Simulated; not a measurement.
# Changed inputs in constrained RPA: Rb2MoF6 (started from the K2PtCl6 type) (Fm-3m), part 2 of 2

Aim: hold the target of a cRPA run on Rb2MoF6 (started from the K2PtCl6 type) (Fm-3m) and move one thing at a time.

Constrained RPA on PBEsol, plane waves, PAW.

So far. Step 3 (Changed: 2×2×2 mesh): On the Mo t2g shell, screening brings the on-site interaction from 13.0 eV down to U = 5.80 eV. Step 5 (Changed: accuracy high): On the Mo t2g shell, screening brings the on-site interaction from 12.9 eV down to U = 5.76 eV.

The structure was built from a prototype and need not be the compound's stable phase.

**6. Changed: r2SCAN**

This step: constrained RPA on r2SCAN, plane waves, PAW.

The input, input.yaml:

```yaml
crystal:
  lattice:
    - [4.32995759, 0.0, 4.32995759]
    - [4.32995759, 4.32995759, 0.0]
    - [0.0, 4.32995759, 4.32995759]
  atoms:
    - { symbol: Rb, position: [0.25, 0.25, 0.25] }
    - { symbol: Rb, position: [0.75, 0.75, 0.75] }
    - { symbol: Mo, position: [0.0, 0.0, 0.0] }
    - { symbol: F, position: [0.2253420918, 0.2253420918, 0.7746579082] }
    - { symbol: F, position: [0.7746579082, 0.7746579082, 0.2253420918] }
    - { symbol: F, position: [0.2253420918, 0.7746579082, 0.2253420918] }
    - { symbol: F, position: [0.7746579082, 0.2253420918, 0.7746579082] }
    - { symbol: F, position: [0.7746579082, 0.2253420918, 0.2253420918] }
    - { symbol: F, position: [0.2253420918, 0.7746579082, 0.7746579082] }
kpoints:
  mp_grid: { grid: [8, 8, 8] }
hamiltonian:
  xc: r2scan
scf:
  occupations: { method: gaussian, width: 0.08 }
  n_extra_bands: 19
  max_iter: 150
  lower_state_search: "off"
output:
  crpa:
    kmesh: [4, 4, 4]
    target_bands: [v1, c2]
    projections: [{ species: Mo, l: d, shell: 4, orbitals: [dxz, dyz, dxy] }]
```

On the command line:

```bash
> dft run input.yaml --threads 4 --pin off --max-ram 14745MiB --backend cpu --events-out ev --progress --plain --runs-dir out
```

Numbers of over 12 decimals in the logs are rounded to 6 here.

What it wrote:

```text
[...]
Crystal: 9 atoms, lattice volume = 162.361 Å³
Basis set: ecut = 500 eV, 4111 PW (Γ), exchange–correlation on 180×180×180 points (64 copies of the dense FFT grid, shifted against one another)
Bands: 56, of which v1, the nominal top of the filled ones, is band 37 counted from 1 (36 counted from 0)
Symmetry: 48 space group operations
[...]
k-points: 29 of 512
[...]
k-point 28: bands = [... 33 lower, 0.1834, 0.3084, 0.3084, 5.9822, 5.9822, 6.0528, 9.5473, 9.9613, ... 15 higher]
[...]
χ-basis size per q: N_G = 561..604
[...]
Site 2, 4D, 3 of 5 d orbitals (Wannier functions 1, 2, 3; wannier90's mr 2, 3, 5):
      screened: U = 6.1559 eV, U' = 5.3695 eV, J = 0.3660 eV
      screened, to within: U = 2.2e-2 eV, U' = 2.2e-2 eV, J = 5.6e-4 eV
      bare: V = 13.2831 eV, V' = 12.2000 eV, J = 0.4963 eV
[...]
[key lines of the parts left out:]
SCF converged after 9 iterations
Free energy (F): -16390.016600 eV
Fermi energy:    5.956764 eV
```

Run time: 4.9 min. Hardware: 4 threads of Arm Neoverse V1, shared host; peak memory 1.4 GiB.

This step gave:

| Item | Value |
| --- | --- |
| U | 6.156 eV |
| U prime (inter-orbital) | 5.369 eV |
| J | 0.3660 eV |
| bare V | 13.28 eV |
| bare J | 0.4963 eV |
| stated bound on U | 0.02190 eV |
| U over bare V | 0.4634 |
| electrons in the window | 2.000 |
| head of the constrained inverse dielectric matrix | 0.4972 |
| least eigenvalue of the projection's overlap | 0.7456 |
| target functions | 3 |
| bands in the sums | 78 |
| width of the target bands | 0.1375 eV |
| weight of the projected orbitals in the window | 0.7562 |

On the Mo t2g shell, screening brings the on-site interaction from 13.3 eV down to U = 6.16 eV.

**7. Changed: volume +3 %**

This step: constrained RPA on PBEsol, plane waves, PAW.

The cell differs from the one that the last finished run ended in (a 6.123 → 6.184 Å, b 6.123 → 6.184 Å, c 6.123 → 6.184 Å).

Edit input.yaml of step 6 so:

```diff
@@ -2,5 +2,5 @@
   lattice:
-    - [4.32995759, 0.0, 4.32995759]
-    - [4.32995759, 4.32995759, 0.0]
-    - [0.0, 4.32995759, 4.32995759]
+    - [4.3728312455, 0.0, 4.3728312455]
+    - [4.3728312455, 4.3728312455, 0.0]
+    - [0.0, 4.3728312455, 4.3728312455]
   atoms:
@@ -18,3 +18,3 @@
 hamiltonian:
-  xc: r2scan
+  xc: pbesol
 scf:
@@ -29 +29,6 @@
     projections: [{ species: Mo, l: d, shell: 4, orbitals: [dxz, dyz, dxy] }]
+  local_orbitals:
+    kmesh: [8, 8, 8]
+    orbitals: [{ species: Mo, l: d, shell: 4, orbitals: [dxz, dyz, dxy] }]
+    window: { bands: [v1, c2] }
+    seedname: lo
```

What it wrote:

```text
[...]
Crystal: 9 atoms, lattice volume = 167.232 Å³
Basis set: ecut = 420 eV, 3287 PW (Γ)
Bands: 56, of which v1, the nominal top of the filled ones, is band 37 counted from 1 (36 counted from 0)
Symmetry: 48 space group operations
[...]
k-points: 29 of 512
[...]
k-point 28: bands = [... 33 lower, 0.4617, 0.5839, 0.5839, 5.6979, 5.6979, 5.7679, 8.8588, 9.2432, ... 15 higher]
[...]
χ-basis size per q: N_G = 592..620
[...]
Site 2, 4D, 3 of 5 d orbitals (Wannier functions 1, 2, 3; wannier90's mr 2, 3, 5):
      screened: U = 5.7668 eV, U' = 5.0122 eV, J = 0.3439 eV
      screened, to within: U = 2.4e-2 eV, U' = 2.4e-2 eV, J = 6.9e-4 eV
      bare: V = 12.9420 eV, V' = 11.8806 eV, J = 0.4725 eV
[...]
[key lines of the parts left out:]
SCF converged after 9 iterations
Free energy (F): -16140.713453 eV
Fermi energy:    5.672190 eV
```

Wall time 1.9 min (4 threads); peak memory 1.1 GiB.

Numbers from this step:

```yaml
u: 5.767 eV
u_prime_inter_orbital: 5.012 eV
j: 0.3439 eV
bare_v: 12.94 eV
bare_j: 0.4725 eV
stated_bound_on_u: 0.02354 eV
u_over_bare_v: 0.4456
electrons_in_the_window: 2.000
head_of_the_constrained_inverse_dielectric_matrix: 0.4764
least_eigenvalue_of_the_projection_s_overlap: 0.7362
target_functions: 3
bands_in_the_sums: 78
r_m_s_miss_of_the_model_bands: 1.94e-5 eV
width_of_the_target_bands: 0.1363 eV
weight_of_the_projected_orbitals_in_the_window: 0.7468
```

On the Mo t2g shell, screening brings the on-site interaction from 12.9 eV down to U = 5.77 eV.

**8. Side by side**

Times are wall times on 4 threads of Arm Neoverse V1, shared host, good to a factor of about two.

| run | bare V (eV) | U (eV) | J (eV) | bound on U (eV) | width (eV) | time |
| --- | --- | --- | --- | --- | --- | --- |
| target window | 12.93 | 5.760 | 0.344 | 0.0231 | 0.15 | 1.8 min |
| 2×2×2 mesh | 13.00 | 5.797 | 0.344 | 0.0228 | 0.15 | 18 s |
| accuracy high | 12.93 | 5.760 | 0.344 | 0.0007 | 0.15 | 3 min |
| r2SCAN | 13.28 | 6.156 | 0.366 | 0.0219 | 0.14 | 4.9 min |
| volume +3 % | 12.94 | 5.767 | 0.344 | 0.0235 | 0.14 | 1.9 min |

**9. What came out**

```yaml
target_window: U 5.76 eV, J 0.34 eV
2x2x2_mesh: U 5.80 eV, J 0.34 eV
accuracy_high: U 5.76 eV, J 0.34 eV
r2scan: U 6.16 eV, J 0.37 eV
volume_plus_3: U 5.77 eV, J 0.34 eV
```

What this shows: 2×2×2 mesh moves U by +0.04 eV (within the solver's bounds, for the mean over orbitals) at 0.16 times the time. Accuracy high moves U by −0.0005 eV (within the solver's bounds, for the mean over orbitals). r2SCAN moves U by +0.40 eV at 2.7 times the time. Volume +3 % moves U by +0.01 eV (within the solver's bounds, for the mean over orbitals). The printed bound covers the solver alone, not the mesh, and no denser mesh than the base was run. The parent state is non-magnetic and the interaction static (zero frequency); U depends on the window and the orbitals, so it belongs to this model alone.

[Paths, hosts, dates, memory and timing lines, banners, echoed tables and standing remarks are left out of the program output.]

[Logs are printed without paths, hosts, clocks, repeated set-up lines and the standing remarks that a program may print on its own settings, such as how far it seeks lower states.]

[Runs of the session that timed out or met a known fault of the program may be left out.]

[Hosts, paths, dates, database ids (printed as entryN), source tags and the programs' standing remarks are cut or masked in the printed files.]
